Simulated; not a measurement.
## Stack of F-AlN-H chair under Sc2CCl2 MXene, unshifted in a perpendicular field

What dipole does a perpendicular field induce in the stack of F-AlN-H chair under Sc2CCl2 MXene, unshifted? A positive field points along +c.

Calculated with an electronic-structure code; plane-wave DFT, PBE-D3(BJ), built-in PAW, in the first sound run; inputs show where later runs differ.

This is a report of a sequence of runs, with most program output left out.

In doubt: Bader basins on short bonds can need a finer grid (steps 3, 8), which would bear on Bader charges.

## (1) The structure

The cell holds 9 atoms: 1 H, 1 N, 1 Al, 1 F, 2 Cl, 2 Sc and 1 C. Cell: a = 3.197 Å, b = 3.197 Å, c = 55.769 Å, α = 90.0°, β = 90.0°, γ = 120.0°. Regions: layer 1: F-AlN-H chair, 4 atoms (1 H, 1 N, 1 Al and 1 F); layer 2: Sc2CCl2 MXene, 5 atoms (2 Cl, 2 Sc and 1 C). Vacuum lies along c.

## (2) Relaxation

The starting cell is a guess, so the in-plane lattice and the atoms are relaxed first, with the slab cut off from its images along the normal.

Input file input.yaml:

```yaml
crystal:
  lattice:
    - [3.19704, 0.0, 0.0]
    - [-1.59852, 2.7687178569, 0.0]
    - [0.0, 0.0, 55.7691262604]
  atoms:
    - { symbol: H, position: [0.6666666667, 0.3333333333, 0.3891041774] }
    - { symbol: "N", position: [0.6666666667, 0.3333333333, 0.4073938669] }
    - { symbol: Al, position: [0.3333333333, 0.6666666667, 0.4188697505] }
    - { symbol: F, position: [0.3333333333, 0.6666666667, 0.4507870517] }
    - { symbol: Cl, position: [0.3333333333, 0.6666666667, 0.5027871491] }
    - { symbol: Sc, position: [0.6666666667, 0.3333333333, 0.5340165771] }
    - { symbol: C, position: [0.0, 0.0, 0.5568414858] }
    - { symbol: Sc, position: [0.3333333333, 0.6666666667, 0.5796663946] }
    - { symbol: Cl, position: [0.6666666667, 0.3333333333, 0.6108958226] }
  periodic: [true, true, false]
kpoints:
  mp_grid: { grid: [12, 12, 1] }
hamiltonian:
  xc: pbe
  dispersion: d3bj
scf:
  occupations: { method: fermi_dirac, width: 0.05 }
  convergence: { dr2_threshold: 1.0e-09 }
relax:
  f_tol: 0.004
  max_steps: 90
  cell: {}
output:
  write_potential: true
  write_density: true
  volumetric_format: npy
```

On the command line:

```bash
dft run input.yaml --threads 2 --pin off --max-ram 3072MiB --backend cpu --events-out ev --progress --plain --runs-dir out
```

It took 5.7 min on 2 threads of Arm Neoverse V1, shared host; peak memory 0.89 GiB; 11 min of CPU time.

The steps of the relaxation:

| step | energy less that of the first step (eV) | largest force component (eV/Å) | volume (Å³) |
| --- | --- | --- | --- |
| 1 | 0.0000 | 3.0087 | 493.65 |
| 2 | -0.3408 | 2.4950 | 536.30 |
| 3 | -0.3582 | 1.3663 | 543.17 |
| 4 | -0.4886 | 0.6556 | 535.19 |
| 5 | -0.4993 | 0.0676 | 532.28 |
| 6 | -0.4997 | 0.0162 | 532.00 |
| 7 | -0.4997 | 0.0065 | 532.01 |
| 8 | -0.4997 | 0.0012 | 532.05 |
| 9* | -0.5241 | 0.0046 | 532.05 |
| 10 | -0.5240 | 0.0075 | 533.70 |
| 11 | -0.5240 | 0.0007 | 533.69 |
| 12* | -0.5246 | 0.0006 | 533.69 |

Relaxation steps marked * repeat the geometry before them on a plane-wave basis chosen anew for their cell, so energy and pressure can jump there.

Forces are held to the 6 operations that the run works with; a distortion that breaks them can't arise in this run.

| cell as run | before | after | change |
| --- | --- | --- | --- |
| a (Å) | 3.197 | 3.324 | +4.0 % |
| b (Å) | 3.197 | 3.324 | +4.0 % |

The atoms that moved most (Å, along periodic axes as changes of fractional coordinates times the final cell, across vacuum about the mean position):

| atom | dx | dy | dz | length |
| --- | --- | --- | --- | --- |
| F4 | 0.000 | 0.000 | -0.152 | 0.152 |
| Cl5 | 0.000 | 0.000 | 0.108 | 0.108 |
| Cl9 | 0.000 | 0.000 | -0.050 | 0.050 |
| Sc6 | 0.000 | 0.000 | 0.043 | 0.043 |
| N2 | 0.000 | 0.000 | 0.030 | 0.030 |
| C7 | 0.000 | 0.000 | 0.027 | 0.027 |
| H1 | 0.000 | 0.000 | 0.019 | 0.019 |
| Al3 | 0.000 | 0.000 | -0.017 | 0.017 |

Numbers from this step:

- energy at zero smearing: -8439.9910 eV

The lattice constant a goes from 3.197 to 3.324 Å.

## (3) Single point, field 0, start network

A sawtooth potential applies the field, turning back in the middle of the vacuum. With the dipole correction the typed value is the field outside the slab. The induced dipole is small, so the SCF threshold is tight.

The cell differs from the one that the last finished run ended in (c 55.769 → 30.300 Å).

Input file input.yaml:

```yaml
crystal:
  lattice:
    - [3.3241561563, 0.0, 0.0]
    - [-1.6620780781, 2.8788036775, 0.0]
    - [0.0, 0.0, 30.2999838278]
  atoms:
    - { symbol: H, position: [0.6666666667, 0.3333333333, 0.2970298615] }
    - { symbol: "N", position: [0.6666666667, 0.3333333333, 0.3310695223] }
    - { symbol: Al, position: [0.3333333333, 0.6666666667, 0.3506337146] }
    - { symbol: F, position: [0.3333333333, 0.6666666667, 0.4049097841] }
    - { symbol: Cl, position: [0.3333333333, 0.6666666667, 0.5092144232] }
    - { symbol: Sc, position: [0.6666666667, 0.3333333333, 0.5645587487] }
    - { symbol: C, position: [0.0, 0.0, 0.6060148016] }
    - { symbol: Sc, position: [0.3333333333, 0.6666666667, 0.6468647364] }
    - { symbol: Cl, position: [0.6666666667, 0.3333333333, 0.7029701385] }
kpoints:
  mp_grid: { grid: [18, 18, 1] }
  band_path:
    path: [[0, 0, 0], [0.5, 0, 0], [0.33333333, 0.33333333, 0], [0, 0, 0]]
    npoints: 16
hamiltonian:
  xc: pbe
  dispersion: d3bj
scf:
  occupations: { method: fermi_dirac, width: 0.05 }
  convergence: { dr2_threshold: 1.0e-10 }
efield:
  axis: 3
  dipole_correction: true
  ramp_position: 0.97
  ramp_width: 0.06
  amplitude: 0
output:
  dos: { projected: true, e_range: [-6, 5] }
  bader: true
  write_potential: true
  write_density: true
  volumetric_format: npy
  elf: true
```

It took 90 s on 2 threads; peak memory 0.82 GiB.

This step gave:

- energy at zero smearing: -8439.9929 eV
- work function, upper face: 5.827 eV
- work function, lower face: 1.724 eV
- dipole along the normal: -0.2170 e·Å
- step between the vacuum levels: 4.104 eV

Running mean over a fixed 2.7 Å (it still follows the layers) of the planar mean; the ramp of the sawtooth is left out. The electron's electrostatic potential energy less the Fermi level by z:

```csv
z (Å),electron's electrostatic potential energy less the Fermi level (eV)
4,1.72
5,1.70
6,1.65
7,1.50
8,0.633
9,-2.87
10,-5.54
11,-4.96
12,0.146
13,3.71
14,3.49
15,-0.706
16,-6.02
17,-6.66
18,-7.18
19,-6.95
20,-6.81
21,-4.44
22,-0.0206
23,4.44
24,5.78
25,5.83
26,5.83
27,5.83
```

The density of states has structure finer than the step of the table below, so its rows give means over 0.25 eV, whole bins alone (the curve runs from -6 to 1.99 eV). Peaks (eV: height): -4.460: 14.2, -4.320: 12.3, -3.930: 15.0, -3.710: 13.2, -3.600: 13.8, -3.520: 12.4, -1.040: 15.4.

The density of states by energy, zero at the Fermi level; means over each step:

```
energy (eV)  density of states (states/eV a cell)
      -5.75                                  1.41
      -5.50                                  2.54
      -5.25                                  5.09
      -5.00                                  5.24
      -4.75                                  7.49
      -4.50                                  8.84
      -4.25                                  7.81
      -4.00                                  8.82
      -3.75                                  9.55
      -3.50                                  6.71
      -3.25                                  2.56
      -3.00                                  3.23
      -2.75                                  4.68
      -2.50                                  3.57
      -2.25                                  1.94
      -2.00                                  2.03
      -1.75                                  2.53
      -1.50                                  1.58
      -1.25                                  1.95
      -1.00                                  7.86
      -0.75                                  2.99
      -0.50                                  2.40
      -0.25                                  2.36
       0.00                                 0.463
       0.25                                 0.306
       0.50                                 0.346
       0.75                                 0.767
       1.00                                  1.22
       1.25                                  1.49
       1.50                                  1.63
       1.75                                  2.07
```

Projected DOS per atom over height of the atomic layer and energy from the Fermi level. Layers: H N Al F Cl Sc C Sc Cl from below.

Ten even steps from '0' (0.00 states/eV) to '9' (4.07 states/eV), each cell a mean:
```
000001010
000000000
000000000
000000000
000000000
000000000
000001310
000001410
000002720
000000200
000000310
000010001
000040003
000040004
000030002
010181007
020830005
020920003
030440004
020410002
010500000
010100000
```
Columns: height of the atomic layer (Å) from 9 to 21.3 (not evenly spaced); rows upwards: energy from the Fermi level (eV) from -5.96 to 1.96.

The electronic bands at the labelled points (eV, zero at the Fermi level):

```csv
point,band 25,band 26,band 27,band 28,band 29,band 30,band 31,band 32
Γ,-2.09,-1.18,-0.19,0.02,0.02,1.36,2.32,2.55
halfway,-2.43,-1.27,-1.02,-0.27,1.15,1.49,2.69,3.26
M,-2.73,-2.06,-0.93,-0.31,0.70,2.57,3.77,3.93
halfway,-3.32,-1.97,-1.04,-0.87,1.73,3.38,3.91,4.00
K,-3.41,-1.70,-1.68,-0.81,2.99,3.47,3.50,4.25
halfway,-2.70,-1.35,-1.07,-0.60,1.52,2.07,2.49,3.12
Γ,-2.09,-1.18,-0.19,0.02,0.02,1.36,2.32,2.55
```

Electrostatic potential energy in the ca plane at fractional y = 0.333, with atoms of H and N and Sc and Cl within 0.2 Å of it. With pseudopotentials it is smooth inside the atoms' cores, unlike the true potential.

Ten even steps from '0' (-43 eV) to '9' (8 eV), each cell a mean:
```
99999999999999999888877888999999999998875457
99999999999999998876512689999999999998741015
99999999999999998721100489999999999998730004
99999999999999998844300589999999999998730004
99999999999999998888755789999999999998863246
99999999999999999988888788999999999988887678
99999999999999999999887778999999999888888888
99999999999999999998887678999999999888888888
99999999999999999999887778999999999988888888
```
Columns run along c (16.0 Å, from fractional 0.08 to 0.60 of the cell; values clipped at the 3rd and 97th percentile), rows up along a (3.3 Å). Atoms in or near the plane, at fractional coordinates: H at (0.30, 0.67), N at (0.33, 0.67), Sc at (0.56, 0.67).

ELF in the ca plane at fractional y = 0.333, with atoms of H and N and Sc and Cl within 0.2 Å of it. It is the smooth field of the valence electrons, not physical close to the nuclei.

Ten even steps from '0' (0.00) to '9' (0.89), each cell a mean:
```
79972011100002355313542354101489998631000000
77984000000000011027775122113798899852000000
62684000000000000047247201114885489862000000
75784000000000000037566112114897699862000000
89983001000001233215763133102699999741000000
68861123310003577621212564100268886420000000
34421256530015788851136874211013321000000000
12211356630016899862147874221001100000000000
46741135420014788741014774110146654200000000
```
Columns run along c (16.0 Å, from fractional 0.32 to 0.85 of the cell), rows up along a (3.3 Å). Atoms in or near the plane, at fractional coordinates: N at (0.33, 0.67), Sc at (0.56, 0.67), Cl at (0.70, 0.67).

Valence density in the ca plane at fractional y = 0.333, with atoms of H and N and Sc and Cl within 0.2 Å of it. It is the smooth field of the valence electrons, not physical close to the nuclei.

Ten steps, logarithmic in the rise over the least value, from '0' (0.0 e/Å³) to '9' (7.2 e/Å³), each cell a mean:
```
00000000000000000000123554311110000012232346
00000000000000000001356776410000000001122589
00000000000000000002567887420000000000112699
00000000000000000002466886410000000000112689
00000000000000000001235665311100000001222467
00000000000000000000113343211221000012333234
00000000000000000000011222212332100123443322
00000000000000000000001222122332100123444322
00000000000000000000012333212221000013443222
```
Columns run along c (16.0 Å, from fractional 0.05 to 0.58 of the cell), rows up along a (3.3 Å). Atoms in or near the plane, at fractional coordinates: H at (0.30, 0.67), N at (0.33, 0.67), Sc at (0.56, 0.67).

The work function of the upper face is 5.83 eV.

## (4) Single point, field 0.05 V/Å

Edit input.yaml of step 3 so:

```diff
@@ -31,6 +31,4 @@
   ramp_width: 0.06
-  amplitude: 0
+  amplitude: 0.05
 output:
-  dos: { projected: true, e_range: [-6, 5] }
-  bader: true
   write_potential: true
@@ -38,2 +36 @@
   volumetric_format: npy
-  elf: true
```

Run time: 61 s. Hardware: 2 threads; peak memory 0.8 GiB.

The dipole is -0.176 e·Å, 0.0409 e·Å from its value without field.

## (5) Atoms held, field -0.05 V/Å

Edit input.yaml of step 4 so:

```diff
@@ -31,3 +31,3 @@
   ramp_width: 0.06
-  amplitude: 0.05
+  amplitude: -0.05
 output:
```

Run time: 60 s. Hardware: 2 threads; peak memory 0.8 GiB.

The dipole is -0.257 e·Å, -0.0400 e·Å from its value without field.

## (6) Single point, field 0.1 V/Å

Edit input.yaml of step 5 so:

```diff
@@ -29,5 +29,5 @@
   dipole_correction: true
-  ramp_position: 0.97
-  ramp_width: 0.06
-  amplitude: -0.05
+  ramp_position: 0.9578
+  ramp_width: 0.1079
+  amplitude: 0.1
 output:
```

Wall time 56 s (2 threads); peak memory 0.8 GiB.

The dipole is -0.135 e·Å, 0.0823 e·Å from its value without field.

## (7) Atoms held, field 0.2 V/Å

Edit input.yaml of step 6 so:

```diff
@@ -31,3 +31,3 @@
   ramp_width: 0.1079
-  amplitude: 0.1
+  amplitude: 0.2
 output:
```

Wall time 55 s (2 threads); peak memory 0.79 GiB.

The dipole is -0.0477 e·Å, 0.169 e·Å from its value without field.

## (8) Single point, field 0.3 V/Å

Edit input.yaml of step 7 so:

```diff
@@ -29,6 +29,8 @@
   dipole_correction: true
-  ramp_position: 0.9578
-  ramp_width: 0.1079
-  amplitude: 0.2
+  ramp_position: 0.9554
+  ramp_width: 0.1127
+  amplitude: 0.3
 output:
+  dos: { projected: true, e_range: [-6, 5] }
+  bader: true
   write_potential: true
@@ -36 +38,2 @@
   volumetric_format: npy
+  elf: true
```

It took 1.7 min on 2 threads; peak memory 0.8 GiB.

The dipole is 0.0439 e·Å, 0.261 e·Å from its value without field.

## (9) Response, atoms held

This step: plane-wave DFT, PBE-D3(BJ), built-in PAW; response to a field along the normal, atoms held.

The dipoles give the slope, and the difference of two potentials shows where the field is screened.

This step gave:

```yaml
equivalent_conductor_thickness_p_eps_0ae: 15.43 Å
distance_between_the_outer_atoms: 12.30 Å
```

Table of dipole of the cell by applied field:

| applied field (V/Å) | dipole of the cell (e·Å) |
| --- | --- |
| -0.050 | -0.257 |
| 0.000 | -0.217 |
| 0.050 | -0.176 |
| 0.100 | -0.135 |
| 0.200 | -0.0477 |
| 0.300 | 0.0439 |

Local field over the applied field, running mean. From the potentials at -0.05 and 0.05 V/Å; running mean over 2.5 Å. Local field over applied field against z:

```csv
z (Å),local field over applied field
4.5,0.915
5.0,0.870
5.5,0.808
6.0,0.726
6.5,0.623
7.0,0.501
7.5,0.367
8.0,0.237
8.5,0.131
9.0,0.0506
9.5,0.00246
10.0,-0.0198
10.5,-0.0259
11.0,-0.0282
11.5,-0.0304
12.0,-0.0369
12.5,-0.0438
13.0,-0.0500
13.5,-0.0537
14.0,-0.0513
14.5,-0.0405
15.0,-0.0256
15.5,-0.0132
16.0,-0.00672
16.5,-0.00968
17.0,-0.0176
17.5,-0.0135
18.0,0.00250
18.5,0.0357
19.0,0.0880
19.5,0.124
20.0,0.134
20.5,0.151
21.0,0.202
21.5,0.300
22.0,0.450
22.5,0.628
23.0,0.793
23.5,0.912
24.0,0.970
24.5,0.991
25.0,0.997
25.5,0.999
26.0,1.000
```

The induced electron density oscillates, so the rows of the table below give means over windows of 1 Å about each position, cut where the curve ends. Its maxima inside the range that stand out by 2 % of the span (Å: e/Å³ per V/Å): 7.9: 0.00172, 9.8: 2.1e-4, 10.8: 1.8e-4, 12.8: 2.4e-4, 17.3: 3.2e-4, 18.8: -3.2e-4, 20.5: 0.00162. Its minima: 9.4: 1.6e-5, 10.2: -1.9e-4, 11.5: -1.2e-4, 15.3: -3.1e-4, 18.4: -0.00122, 19.6: -0.00138, 22.2: -0.00383.

Electrons, planar mean, per unit field. The induced electron density by z; means over each step:

| z (Å) | induced electron density (e/Å³ per V/Å) |
| --- | --- |
| 5 | 5.4e-4 |
| 6 | 0.00102 |
| 7 | 0.00151 |
| 8 | 0.00164 |
| 9 | 5.2e-4 |
| 10 | 2.1e-5 |
| 11 | 6.4e-5 |
| 12 | 2.5e-5 |
| 13 | 1.7e-4 |
| 14 | -1.0e-4 |
| 15 | -2.6e-4 |
| 16 | 4.7e-6 |
| 17 | 2.2e-4 |
| 18 | -4.1e-4 |
| 19 | -6.3e-4 |
| 20 | 5.6e-5 |
| 21 | -1.2e-4 |
| 22 | -0.00309 |
| 23 | -0.00139 |
| 24 | -1.6e-4 |
| 25 | -1.3e-5 |
| 26 | -1.4e-6 |

By hand: between -0.05 and 0.05 V/Å the dipole changes by 0.08087 e·Å, a slope of 0.8087 e·Å²/V. A perfect conductor of thickness t has p = ε₀AEt, so t = 180.95 × 0.8087 / 9.570 = 15.29 Å (e/ε₀ = 180.95 V·Å, A in Å²).

The induced dipole is that of a conductor 15.43 Å thick.

## (10) A changed input

This step: plane-wave DFT, PBE-D3(BJ), built-in PAW, but for the change named below.

A run with a changed input: it repeats the earlier run at 0.05 V/Å with hamiltonian.xc from pbe to rpbe and scf.convergence.dr2_threshold from 1e-10 to 1e-06.

Edit input.yaml of step 8 so:

```diff
@@ -21,3 +21,3 @@
 hamiltonian:
-  xc: pbe
+  xc: rpbe
   dispersion: d3bj
@@ -25,3 +25,3 @@
   occupations: { method: fermi_dirac, width: 0.05 }
-  convergence: { dr2_threshold: 1.0e-10 }
+  convergence: { dr2_threshold: 1.0e-06 }
 efield:
@@ -29,8 +29,6 @@
   dipole_correction: true
-  ramp_position: 0.9554
-  ramp_width: 0.1127
-  amplitude: 0.3
+  ramp_position: 0.97
+  ramp_width: 0.06
+  amplitude: 0.05
 output:
-  dos: { projected: true, e_range: [-6, 5] }
-  bader: true
   write_potential: true
@@ -38,2 +36 @@
   volumetric_format: npy
-  elf: true
```

The job ended after 63 s (2 threads; peak memory 0.79 GiB; 2.1 min of CPU time).

Numbers from this step:

* energy at zero smearing: -8470.8860 eV
* dipole along the normal: -0.1759 e·Å

Electronic bands along the path, in eV, zero at the Fermi level:

```csv
point,band 25,band 26,band 27,band 28,band 29,band 30,band 31,band 32
Γ,-2.10,-1.16,-0.19,0.02,0.02,1.15,2.12,2.60
halfway,-2.44,-1.26,-1.02,-0.26,1.11,1.53,2.45,3.30
M,-2.74,-2.06,-0.92,-0.31,0.75,2.65,3.83,3.97
halfway,-3.32,-1.97,-1.04,-0.87,1.76,3.45,3.95,4.04
K,-3.42,-1.70,-1.68,-0.81,3.04,3.50,3.53,4.29
halfway,-2.71,-1.35,-1.06,-0.59,1.48,2.11,2.54,2.86
Γ,-2.10,-1.16,-0.19,0.02,0.02,1.15,2.12,2.60
```

| quantity | this run | earlier run | difference |
| --- | --- | --- | --- |
| dipole along the normal (e·Å) | -0.1759 | -0.1762 | 2.9e-4 |

The dipole moves by under 0.5 % or 5e-5 e·Å. The run took 23 SCF cycles against 26.

Of the bands kept, 2 cross the Fermi level on this path.

## (11) Varying the input

This step: plane-wave DFT, PBE-D3(BJ), built-in PAW.

An input spoilt on purpose, to show how the run answers: it repeats the earlier run at 0.05 V/Å with efield.axis from 3 to 1, and scf.max_iter set to 50.

Edit input.yaml of step 10 so:

```diff
@@ -21,3 +21,3 @@
 hamiltonian:
-  xc: rpbe
+  xc: pbe
   dispersion: d3bj
@@ -25,5 +25,6 @@
   occupations: { method: fermi_dirac, width: 0.05 }
-  convergence: { dr2_threshold: 1.0e-06 }
+  convergence: { dr2_threshold: 1.0e-10 }
+  max_iter: 50
 efield:
-  axis: 3
+  axis: 1
   dipole_correction: true
```

The job ended after 0.65 s (2 threads; peak memory 0.64 GiB).

The program refused the input before any cycle.

The program's message: “Error: efield: ion 6 (C) at fractional coordinate 0.0000 along the field axis lies inside the sawtooth ramp with 2 of the planes that the density is read on at each end, [0.8867, 0.1133] — the ramp mu …”

The fault put into the input: the field along an axis without vacuum.

## (12) What came out

```json
{
  "gap without field": "none",
  "work function, upper face": "5.83 eV",
  "step between the vacuum levels": "4.10 eV",
  "equivalent conductor thickness, atoms held": "15.4 Å"
}
```

What this shows: The induced dipole equals that of a perfect conductor 15.43 Å thick, while the outer atoms lie 12.30 Å apart. The two faces differ: the vacuum level above lies 4.10 eV higher than the one below. There is no gap over 0.03 eV, with or without the field. The main runs have no spin polarisation; a magnetic state could lie lower and would change these results. In 4 runs of the series (0.1 V/Å, 0.2 V/Å, 0.3 V/Å and response) the program warns that electrons reach the sawtooth's ramp, which makes dipole and work function less sure. The MXene's terminations sit over the metal atoms of its far layer; the site over carbon or nitrogen, which some compounds prefer, was not run.

[Logs are printed without paths, hosts, clocks, repeated set-up lines and the standing remarks that a program may print on its own settings, such as how far it seeks lower states.]

[Hosts, paths, dates, database ids (printed as entryN), source tags and the programs' standing remarks are cut or masked in the printed files.]

[Maps of the electrostatic potential energy from the program leave out the sawtooth potential of an applied field or a dipole correction, so their vacuum need not be flat; planar profiles and work functions include it.]
